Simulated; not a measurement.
# Residual resistivity of an alloy: Mo(100) with 4 layers of random Mo-Al, 2x2

Wanted: resistance against the alloy's length, first Mo(100) with 4 layers of random Mo-Al, 2x2.

Program: an electronic-structure code. Level of theory: plane-wave DFT, PBE, PAW files; ballistic transport by layer matching (Landauer), zero bias; PAW set soft_1. Results are calculated unless marked as measured.

**1. Set-up**

The cell holds 56 atoms: 44 Mo and 12 Al. Its edges and angles: a = 6.294 Å, b = 6.294 Å, c = 22.029 Å, α = 90.0°, β = 90.0°, γ = 90.0°. It derives from Mo. Regions: lead, 40 atoms (40 Mo); scattering region, 16 atoms (12 Al and 4 Mo). The structure is stacked along c, and the current runs across the ab planes.

**2. With 4 alloy layers**

In 4 layers a share of 0.75 of the sites is given to Al at random. The layers about the cell's end stay perfect and serve as the lead. Energies from -0.05 to 0.05 eV in steps of 0.05 eV are too few for the program's thermal sum, so it prints no conductance; for a metal the transmission near the Fermi level serves, at a fraction of the cost.

Contents of input.yaml:

```yaml
crystal:
  lattice:
    - [6.294, 0.0, 0.0]
    - [0.0, 6.294, 0.0]
    - [0.0, 0.0, 22.029]
  atoms:
    - { symbol: Mo, position: [0.0, 0.0, 0.0357142857] }
    - { symbol: Mo, position: [0.0, 0.5, 0.0357142857] }
    - { symbol: Mo, position: [0.5, 0.0, 0.0357142857] }
    - { symbol: Mo, position: [0.5, 0.5, 0.0357142857] }
    - { symbol: Mo, position: [0.25, 0.25, 0.1071428571] }
    - { symbol: Mo, position: [0.25, 0.75, 0.1071428571] }
    - { symbol: Mo, position: [0.75, 0.25, 0.1071428571] }
    - { symbol: Mo, position: [0.75, 0.75, 0.1071428571] }
    - { symbol: Mo, position: [0.0, 0.0, 0.1785714286] }
    - { symbol: Mo, position: [0.0, 0.5, 0.1785714286] }
    - { symbol: Mo, position: [0.5, 0.0, 0.1785714286] }
    - { symbol: Mo, position: [0.5, 0.5, 0.1785714286] }
    - { symbol: Mo, position: [0.25, 0.25, 0.25] }
    - { symbol: Mo, position: [0.25, 0.75, 0.25] }
    - { symbol: Mo, position: [0.75, 0.25, 0.25] }
    - { symbol: Mo, position: [0.75, 0.75, 0.25] }
    - { symbol: Mo, position: [0.0, 0.0, 0.3214285714] }
    - { symbol: Mo, position: [0.0, 0.5, 0.3214285714] }
    - { symbol: Mo, position: [0.5, 0.0, 0.3214285714] }
    - { symbol: Mo, position: [0.5, 0.5, 0.3214285714] }
    - { symbol: Al, position: [0.25, 0.25, 0.3928571429] }
    - { symbol: Mo, position: [0.25, 0.75, 0.3928571429] }
    - { symbol: Al, position: [0.75, 0.25, 0.3928571429] }
    - { symbol: Al, position: [0.75, 0.75, 0.3928571429] }
    - { symbol: Al, position: [0.0, 0.0, 0.4642857143] }
    - { symbol: Mo, position: [0.0, 0.5, 0.4642857143] }
    - { symbol: Al, position: [0.5, 0.0, 0.4642857143] }
    - { symbol: Al, position: [0.5, 0.5, 0.4642857143] }
    - { symbol: Al, position: [0.25, 0.25, 0.5357142857] }
    - { symbol: Al, position: [0.25, 0.75, 0.5357142857] }
    - { symbol: Mo, position: [0.75, 0.25, 0.5357142857] }
    - { symbol: Al, position: [0.75, 0.75, 0.5357142857] }
    - { symbol: Al, position: [0.0, 0.0, 0.6071428571] }
    - { symbol: Al, position: [0.0, 0.5, 0.6071428571] }
    - { symbol: Mo, position: [0.5, 0.0, 0.6071428571] }
    - { symbol: Al, position: [0.5, 0.5, 0.6071428571] }
    - { symbol: Mo, position: [0.25, 0.25, 0.6785714286] }
    - { symbol: Mo, position: [0.25, 0.75, 0.6785714286] }
    - { symbol: Mo, position: [0.75, 0.25, 0.6785714286] }
    - { symbol: Mo, position: [0.75, 0.75, 0.6785714286] }
    - { symbol: Mo, position: [0.0, 0.0, 0.75] }
    - { symbol: Mo, position: [0.0, 0.5, 0.75] }
    - { symbol: Mo, position: [0.5, 0.0, 0.75] }
    - { symbol: Mo, position: [0.5, 0.5, 0.75] }
    - { symbol: Mo, position: [0.25, 0.25, 0.8214285714] }
    - { symbol: Mo, position: [0.25, 0.75, 0.8214285714] }
    - { symbol: Mo, position: [0.75, 0.25, 0.8214285714] }
    - { symbol: Mo, position: [0.75, 0.75, 0.8214285714] }
    - { symbol: Mo, position: [0.0, 0.0, 0.8928571429] }
    - { symbol: Mo, position: [0.0, 0.5, 0.8928571429] }
    - { symbol: Mo, position: [0.5, 0.0, 0.8928571429] }
    - { symbol: Mo, position: [0.5, 0.5, 0.8928571429] }
    - { symbol: Mo, position: [0.25, 0.25, 0.9642857143] }
    - { symbol: Mo, position: [0.25, 0.75, 0.9642857143] }
    - { symbol: Mo, position: [0.75, 0.25, 0.9642857143] }
    - { symbol: Mo, position: [0.75, 0.75, 0.9642857143] }
kpoints:
  mp_grid: { grid: [4, 4, 1] }
hamiltonian:
  xc: pbe
  pseudopotentials: { kind: paw, paw: { folder: soft_1 } }
scf:
  occupations: { method: fermi_dirac, width: 0.1 }
output:
  transmission: { leads: [[0, 4]], kmesh: [8, 8], e_range: [-0.05, 0.05], de: 0.05 }
  write_potential: true
  write_density: true
  volumetric_format: npy
```

Command:

```console
$ dft run input.yaml --threads 4 --pin off --max-ram 15360MiB --backend cpu --events-out ev --progress --plain --runs-dir out
```

Numbers of over 12 decimals in the logs are rounded to 6 here.

What it wrote:

```text
Engine: dft, aarch64-unknown-linux-gnu
Pseudopotentials: kind: paw
Pseudopotential: Mo, paw, valence charge 14, recommended cutoff 420 eV (normal), soft_1/Mo.paw
Pseudopotential: Al, paw, valence charge 3, recommended cutoff 420 eV (normal), soft_1/Al.paw
Functional definition: PBE
  parameter kappa = 0.804
  parameter beta = 0.066725
  exchange = pbe_x(kappa = kappa, mu = beta*pi^2/3)
  correlation = pbe_c(beta = beta)
Crystal: 56 atoms, lattice volume = 872.666 Å³
Basis set: ecut = 420 eV, 17109 PW (Γ)
Bands: 392, of which v1, the nominal top of the filled ones, is band 326 counted from 1 (325 counted from 0)
Symmetry: 4 space group operations
Space group: C2/m (ITA 12), of the structure as read, at distance tolerance 9.6e-5 Å
k-points: 7 of 16
Non-local potential: Mo, projectors of the file, l = 0: 3, l = 1: 2, l = 2: 2, l = 3: 1
Non-local potential: Al, projectors of the file, l = 0: 2, l = 1: 2, l = 2: 1
PAW form: soft (Blöchl's): semilocal exchange-correlation on the pseudo side does not see the compensation charge
PAW one-centre angular grid: Mo, 590 points (default); XC on 64 Gauss nodes
PAW one-centre angular grid: Al, 110 points (default); XC on 64 Gauss nodes
Initial density: superposition of atomic densities (chi_scale 0.1, normalization cell, long waves of neutral atoms (reshape's long-wave potential 5.10 eV rms, cloud 2.75 Å wide))
Initial wavefunctions: pseudopotential atomic-orbital guess
Functional: x = pbe(κ = 0.804, μ = 0.219515), c = pbe(β = 0.066725)
SCF iter   1: F=—  HF=-224552.046383 eV  |F-HF|=—  |Δ(HF+E_count)|=         —  Δρ=1.01e-1  dr2=1.92e2  ethr=3.10e-3  ⟨swp⟩=6.4  Hψ=10037  notcnv=0
preconditioner: auto → Kerker (q_TF=auto, 2.599 Å⁻¹)  [metal: Δε(μ)=0.033 eV  Ē_g=4.800 eV  σ=0.100 eV  W_gap=0.08  n_scr=262 (ndim 8)  ℏωp=21.8 eV  f_vac=0.000  D(μ)=28.66/eV (n_scr^D=220)]
SCF iter   2: F=—  HF=-224527.075723 eV  |F-HF|=—  |Δ(HF+E_count)|=    2.50e1  Δρ=5.46e-2  dr2=5.74e1  ethr=3.10e-3  ⟨swp⟩=2.6  Hψ=5550  notcnv=0
SCF iter   3: F=—  HF=-224519.026699 eV  |F-HF|=—  |Δ(HF+E_count)|=    8.05e0  Δρ=7.62e-3  dr2=6.56e-1  ethr=3.10e-3  ⟨swp⟩=3.7  Hψ=8120  notcnv=0
SCF iter   4: F=—  HF=-224519.038628 eV  |F-HF|=—  |Δ(HF+E_count)|=   1.19e-2  Δρ=1.10e-3  dr2=2.49e-2  ethr=1.01e-4  ⟨swp⟩=1.6  Hψ=3051  notcnv=0
SCF iter   5: F=—  HF=-224519.037649 eV  |F-HF|=—  |Δ(HF+E_count)|=   9.78e-4  Δρ=3.03e-4  dr2=1.65e-3  ethr=3.82e-6  ⟨swp⟩=2.3  Hψ=3921  notcnv=0
SCF iter   6: F=—  HF=-224519.037427 eV  |F-HF|=—  |Δ(HF+E_count)|=   2.22e-4  Δρ=7.04e-5  dr2=1.13e-4  ethr=2.53e-7  ⟨swp⟩=2.0  Hψ=3506  notcnv=0
SCF iter   7: F=—  HF=-224519.037419 eV  |F-HF|=—  |Δ(HF+E_count)|=   7.62e-6  Δρ=1.56e-5  dr2=6.81e-6  ethr=1.73e-8  ⟨swp⟩=2.0  Hψ=3879  notcnv=0
SCF iter   8: F=—  HF=-224519.036714 eV  |F-HF|=—  |Δ(HF+E_count)|=   7.05e-4  Δρ=3.06e-6  dr2=8.33e-7  ethr=1.04e-9  ⟨swp⟩=1.6  Hψ=2762  notcnv=0
SCF iter   9: F=-224519.036714 eV  HF=-224519.036714 eV  |F-HF|=6.71e-8  |Δ(HF+E_count)|=   3.54e-8  Δρ=1.13e-6  dr2=7.08e-8  ethr=1.53e-11  ⟨swp⟩=5.4  Hψ=7821  notcnv=0
SCF 1 converged in 9 iterations: F = -224519.036714 eV  dr2 = 7.08e-8
  greatest PAW one-centre occupation: 0.999 electrons in one spin orbital (limit 2), on the Mo atom at site 46 (counted from 0), in its partial waves of l = 0
transmission: 90 of 882 steps passed
transmission: 177 of 882 steps passed
[...]
transmission: 882 of 882 steps passed
SCF converged after 9 iterations
Free energy (F): -224519.036714 eV
Harris-Foulkes:  -224519.036714 eV  (|F-HF|=6.71e-8)
Internal energy: -224517.906142 eV  (E = F + TS)
E sigma→0 (E₀):  -224518.471428 eV
Entropy (-TS):   -1.130572 eV (-20.189 meV/atom)
Fermi energy:    18.337441 eV
--- Per-component energies (eV) ---
  E_band       = -3556.128719
  E_kinetic    = 18863.394999
  E_local      = -112786.584794  (includes V_loc(G=0)·N_el)
  E_nonlocal   = 6644.371036
  E_hartree    = 50413.332706
  E_xc         = -8215.913909
  E_vxc        = -10030.024498  (∫ρ·V_xc dr)
  E_paw        = -146956.039621  (= ΣΔE_a)
  E_vpaw       = -7074.052909  (= ΣTr[D̂ρ^β])
  E_aug_tail   = 0.002190  (compensation charges beyond the density's cutoff)
  E_ewald      = -32480.468750
  E_smearing   = -1.130572  (= −TS)
  E_closure    = 0.000000  (closes the sum)
  Σ components = -224519.036714   (vs F -224519.036714, Δ=0.00e0)
--- Band table (eV; the first three rows and the last of 7) ---
  k-point 0: bands = [... 322 lower, 18.2077, 18.2698, 18.3273, 18.3407, 18.3878, 18.6473, 18.6675, 18.6863, ... 62 higher]
  k-point 1: bands = [... 322 lower, 18.2934, 18.3087, 18.3292, 18.3450, 18.3592, 18.3807, 18.4125, 18.4439, ... 62 higher]
  k-point 2: bands = [... 322 lower, 18.1555, 18.1730, 18.1954, 18.3291, 18.5047, 18.5360, 18.5404, 18.6628, ... 62 higher]
  k-point 6: bands = [... 322 lower, 17.8348, 18.0574, 18.0718, 18.1246, 18.2158, 18.4356, 18.5430, 18.6980, ... 62 higher]
--- Transmission ---
  basis      : 349 plane waves across, 42 finite elements along
  points     : 21, standing for a mesh of 8 x 8
  energies   : 3 from -0.050000 to 0.050000 eV about the Fermi level, 0.050000 eV apart; the leads are filled to 0.000000 eV, and channels, transmission and decay are at 0.000000 eV
  crystal 0  : Mo4, at the sites [0, 4], period 1.5735 Å, over 15.73 Å; its Hamiltonian steps by up to 17.0 meV
    offset         : up to 0.0000 Å between an atom of the period and one for which it stands
    channels       : 6.593750e0 a spin
    conductance    : none, the energies end too early or step too widely for 300 K: set another output.transmission.e_range or a lower de, or, where they end at an eighth of basis.ecutwfc, a higher one
    slowest decay  : 0.0432 /Å at (0.5000, 0.3750)
  junction   : crystal 0 to crystal 0, 0.70 to 21.15 Å
    transmission   : 1.319008e0 a spin
    conductance    : none, the energies end too early or step too widely for 300 K: set another output.transmission.e_range or a lower de, or, where they end at an eighth of basis.ecutwfc, a higher one
```

Elapsed: 8.2 min, on 4 threads of Arm Neoverse V1, shared host; peak memory 6.6 GiB.

Numbers from this step:

```yaml
free_energy: -224519.0367 eV
energy_at_zero_smearing: -224518.4714 eV
fermi_energy: 18.34 eV
cell_area: 39.61 Å²
transmission_per_spin_nearest_the_fermi_level: 1.319
open_channels_per_spin_nearest_the_fermi_level: 6.594
step_of_the_lead_s_potential: 17 meV
```

Per spin. Table of transmission, zone mean by energy, zero at the Fermi level:

```csv
energy (eV),"transmission, zone mean"
-0.0500,1.32
0.0000,1.32
0.0500,1.33
```

Per spin. Table of open channels, zone mean, lead by energy, zero at the Fermi level:

```csv
energy (eV),"open channels, zone mean, lead"
-0.0500,6.66
0.0000,6.59
0.0500,6.78
```

Transmission over k1 and k2. At 0.0000 eV from the Fermi level.

Ten even steps from '0' (0.00) to '9' (2.90):
```
00135411
21168751
33699974
25899985
34799963
21578611
01145310
00232320
```
Columns: k1 (b1) from -0.5 to 0.375; rows upwards: k2 (b2) from -0.5 to 0.375.

Open channels over k1 and k2. At 0.0000 eV from the Fermi level.

Values, 8 rows by 8 columns:
```
 0.0  1.0  2.0  5.0  7.0  5.0  2.0  1.0
 2.0  2.0  5.0 12.0 15.0 12.0  5.0  2.0
 4.0  5.0 12.0 14.0 14.0 14.0 12.0  5.0
 4.0  7.0 15.0 14.0 14.0 14.0 15.0  7.0
 4.0  5.0 12.0 14.0 14.0 14.0 12.0  5.0
 2.0  2.0  5.0 12.0 15.0 12.0  5.0  2.0
 0.0  1.0  2.0  5.0  7.0  5.0  2.0  1.0
 0.0  0.0  2.0  4.0  4.0  4.0  2.0  0.0
```
Columns: k1 (b1) from -0.5 to 0.375; rows upwards: k2 (b2) from -0.5 to 0.375.

Over the solved energies the transmission per spin lies between 1.32 and 1.33, out of 6.68 channels of the lead on average (up to 6.78).

**3. With 8 alloy layers**

In 8 layers a share of 0.75 of the sites is given to Al at random. A fresh draw is used; the growth of the resistance with length is what counts.

System of this step: Mo(100) with 8 layers of random Mo-Al, 2x2. The cell holds 72 atoms: 48 Mo and 24 Al. Cell: a = 6.294 Å, b = 6.294 Å, c = 28.323 Å, α = 90.0°, β = 90.0°, γ = 90.0°. It derives from Mo. Regions: lead, 40 atoms (40 Mo); scattering region, 32 atoms (8 Mo and 24 Al). The structure is stacked along c, and the current runs across the ab planes.

Contents of input.yaml:

```yaml
crystal:
  lattice:
    - [6.294, 0.0, 0.0]
    - [0.0, 6.294, 0.0]
    - [0.0, 0.0, 28.323]
  atoms:
    - { symbol: Mo, position: [0.0, 0.0, 0.0277777778] }
    - { symbol: Mo, position: [0.0, 0.5, 0.0277777778] }
    - { symbol: Mo, position: [0.5, 0.0, 0.0277777778] }
    - { symbol: Mo, position: [0.5, 0.5, 0.0277777778] }
    - { symbol: Mo, position: [0.25, 0.25, 0.0833333333] }
    - { symbol: Mo, position: [0.25, 0.75, 0.0833333333] }
    - { symbol: Mo, position: [0.75, 0.25, 0.0833333333] }
    - { symbol: Mo, position: [0.75, 0.75, 0.0833333333] }
    - { symbol: Mo, position: [0.0, 0.0, 0.1388888889] }
    - { symbol: Mo, position: [0.0, 0.5, 0.1388888889] }
    - { symbol: Mo, position: [0.5, 0.0, 0.1388888889] }
    - { symbol: Mo, position: [0.5, 0.5, 0.1388888889] }
    - { symbol: Mo, position: [0.25, 0.25, 0.1944444444] }
    - { symbol: Mo, position: [0.25, 0.75, 0.1944444444] }
    - { symbol: Mo, position: [0.75, 0.25, 0.1944444444] }
    - { symbol: Mo, position: [0.75, 0.75, 0.1944444444] }
    - { symbol: Mo, position: [0.0, 0.0, 0.25] }
    - { symbol: Mo, position: [0.0, 0.5, 0.25] }
    - { symbol: Mo, position: [0.5, 0.0, 0.25] }
    - { symbol: Mo, position: [0.5, 0.5, 0.25] }
    - { symbol: Mo, position: [0.25, 0.25, 0.3055555556] }
    - { symbol: Al, position: [0.25, 0.75, 0.3055555556] }
    - { symbol: Al, position: [0.75, 0.25, 0.3055555556] }
    - { symbol: Al, position: [0.75, 0.75, 0.3055555556] }
    - { symbol: Al, position: [0.0, 0.0, 0.3611111111] }
    - { symbol: Al, position: [0.0, 0.5, 0.3611111111] }
    - { symbol: Al, position: [0.5, 0.0, 0.3611111111] }
    - { symbol: Mo, position: [0.5, 0.5, 0.3611111111] }
    - { symbol: Al, position: [0.25, 0.25, 0.4166666667] }
    - { symbol: Al, position: [0.25, 0.75, 0.4166666667] }
    - { symbol: Al, position: [0.75, 0.25, 0.4166666667] }
    - { symbol: Mo, position: [0.75, 0.75, 0.4166666667] }
    - { symbol: Al, position: [0.0, 0.0, 0.4722222222] }
    - { symbol: Al, position: [0.0, 0.5, 0.4722222222] }
    - { symbol: Mo, position: [0.5, 0.0, 0.4722222222] }
    - { symbol: Al, position: [0.5, 0.5, 0.4722222222] }
    - { symbol: Al, position: [0.25, 0.25, 0.5277777778] }
    - { symbol: Al, position: [0.25, 0.75, 0.5277777778] }
    - { symbol: Al, position: [0.75, 0.25, 0.5277777778] }
    - { symbol: Al, position: [0.75, 0.75, 0.5277777778] }
    - { symbol: Mo, position: [0.0, 0.0, 0.5833333333] }
    - { symbol: Al, position: [0.0, 0.5, 0.5833333333] }
    - { symbol: Mo, position: [0.5, 0.0, 0.5833333333] }
    - { symbol: Al, position: [0.5, 0.5, 0.5833333333] }
    - { symbol: Al, position: [0.25, 0.25, 0.6388888889] }
    - { symbol: Al, position: [0.25, 0.75, 0.6388888889] }
    - { symbol: Al, position: [0.75, 0.25, 0.6388888889] }
    - { symbol: Al, position: [0.75, 0.75, 0.6388888889] }
    - { symbol: Al, position: [0.0, 0.0, 0.6944444444] }
    - { symbol: Al, position: [0.0, 0.5, 0.6944444444] }
    - { symbol: Mo, position: [0.5, 0.0, 0.6944444444] }
    - { symbol: Mo, position: [0.5, 0.5, 0.6944444444] }
    - { symbol: Mo, position: [0.25, 0.25, 0.75] }
    - { symbol: Mo, position: [0.25, 0.75, 0.75] }
    - { symbol: Mo, position: [0.75, 0.25, 0.75] }
    - { symbol: Mo, position: [0.75, 0.75, 0.75] }
    - { symbol: Mo, position: [0.0, 0.0, 0.8055555556] }
    - { symbol: Mo, position: [0.0, 0.5, 0.8055555556] }
    - { symbol: Mo, position: [0.5, 0.0, 0.8055555556] }
    - { symbol: Mo, position: [0.5, 0.5, 0.8055555556] }
    - { symbol: Mo, position: [0.25, 0.25, 0.8611111111] }
    - { symbol: Mo, position: [0.25, 0.75, 0.8611111111] }
    - { symbol: Mo, position: [0.75, 0.25, 0.8611111111] }
    - { symbol: Mo, position: [0.75, 0.75, 0.8611111111] }
    - { symbol: Mo, position: [0.0, 0.0, 0.9166666667] }
    - { symbol: Mo, position: [0.0, 0.5, 0.9166666667] }
    - { symbol: Mo, position: [0.5, 0.0, 0.9166666667] }
    - { symbol: Mo, position: [0.5, 0.5, 0.9166666667] }
    - { symbol: Mo, position: [0.25, 0.25, 0.9722222222] }
    - { symbol: Mo, position: [0.25, 0.75, 0.9722222222] }
    - { symbol: Mo, position: [0.75, 0.25, 0.9722222222] }
    - { symbol: Mo, position: [0.75, 0.75, 0.9722222222] }
kpoints:
  mp_grid: { grid: [4, 4, 1] }
hamiltonian:
  xc: pbe
  pseudopotentials: { kind: paw, paw: { folder: soft_1 } }
scf:
  occupations: { method: fermi_dirac, width: 0.1 }
output:
  transmission: { leads: [[0, 4]], kmesh: [8, 8], e_range: [-0.05, 0.05], de: 0.05 }
  write_potential: true
  write_density: true
  volumetric_format: npy
```

What it wrote:

```text
[...]
Crystal: 72 atoms, lattice volume = 1122.000 Å³
Basis set: ecut = 420 eV, 21955 PW (Γ)
Bands: 447, of which v1, the nominal top of the filled ones, is band 372 counted from 1 (371 counted from 0)
Symmetry: 1 space group operations
[...]
k-points: 10 of 16 (time reversal used)
[...]
SCF iter   1: F=—  HF=-250832.115191 eV  |F-HF|=—  |Δ(HF+E_count)|=         —  Δρ=9.74e-2  dr2=3.22e2  ethr=3.10e-3  ⟨swp⟩=6.9  Hψ=16345  notcnv=0
[...]
SCF iter  10: F=-250793.039506 eV  HF=-250793.039506 eV  |F-HF|=2.07e-9  |Δ(HF+E_count)|=   1.34e-8  Δρ=2.37e-7  dr2=2.31e-9  ethr=1.34e-11  ⟨swp⟩=7.1  Hψ=11997  notcnv=0
SCF 1 converged in 10 iterations: F = -250793.039506 eV  dr2 = 2.31e-9
[...]
transmission: 186 of 1836 steps passed
transmission: 369 of 1836 steps passed
[...]
transmission: 1836 of 1836 steps passed
SCF converged after 10 iterations
Free energy (F): -250793.039506 eV
[...]
Internal energy: -250791.502634 eV  (E = F + TS)
E sigma→0 (E₀):  -250792.271070 eV
Entropy (-TS):   -1.536872 eV (-21.345 meV/atom)
Fermi energy:    16.840249 eV
[...]
--- Band table (eV; the first three rows and the last of 10) ---
  k-point 0: bands = [... 368 lower, 16.8139, 16.8164, 16.8744, 16.9063, 16.9260, 17.0324, 17.0429, 17.0899, ... 71 higher]
  k-point 1: bands = [... 368 lower, 16.8119, 16.8333, 16.8649, 16.8763, 16.9036, 16.9165, 16.9321, 16.9813, ... 71 higher]
  k-point 2: bands = [... 368 lower, 16.6626, 16.7282, 16.7592, 16.7956, 16.9500, 16.9602, 17.0125, 17.0771, ... 71 higher]
  k-point 9: bands = [... 368 lower, 16.4425, 16.5093, 16.5902, 16.6998, 16.7558, 16.8468, 16.9474, 16.9872, ... 71 higher]
--- Transmission ---
  basis      : 349 plane waves across, 54 finite elements along
  points     : 34, standing for a mesh of 8 x 8
[...]
channels       : 6.593750e0 a spin
[...]
slowest decay  : 0.0448 /Å at (0.3750, 0.5000)
  junction   : crystal 0 to crystal 0, 0.70 to 27.45 Å
    transmission   : 1.085869e0 a spin
[...]
```

Run time: 17 min. Hardware: 4 threads; peak memory 9.4 GiB.

This step gave:

| Item | Value |
| --- | --- |
| free energy | -250793.0395 eV |
| energy at zero smearing | -250792.2711 eV |
| Fermi energy | 16.84 eV |
| transmission per spin nearest the Fermi level | 1.086 |
| step of the lead's potential | 13.4 meV |

Per spin. The transmission, zone mean by energy, zero at the Fermi level:

```csv
energy (eV),"transmission, zone mean"
-0.0500,1.08
0.0000,1.09
0.0500,1.05
```

Over the solved energies the transmission per spin lies between 1.05 and 1.09, out of 6.64 channels of the lead on average (up to 6.78).

[end of part 1 of 2]

[Logs are printed without paths, hosts, clocks, repeated set-up lines and the standing remarks that a program may print on its own settings, such as how far it seeks lower states.]

[Hosts, paths, dates, database ids (printed as entryN), source tags and the programs' standing remarks are cut or masked in the printed files.]
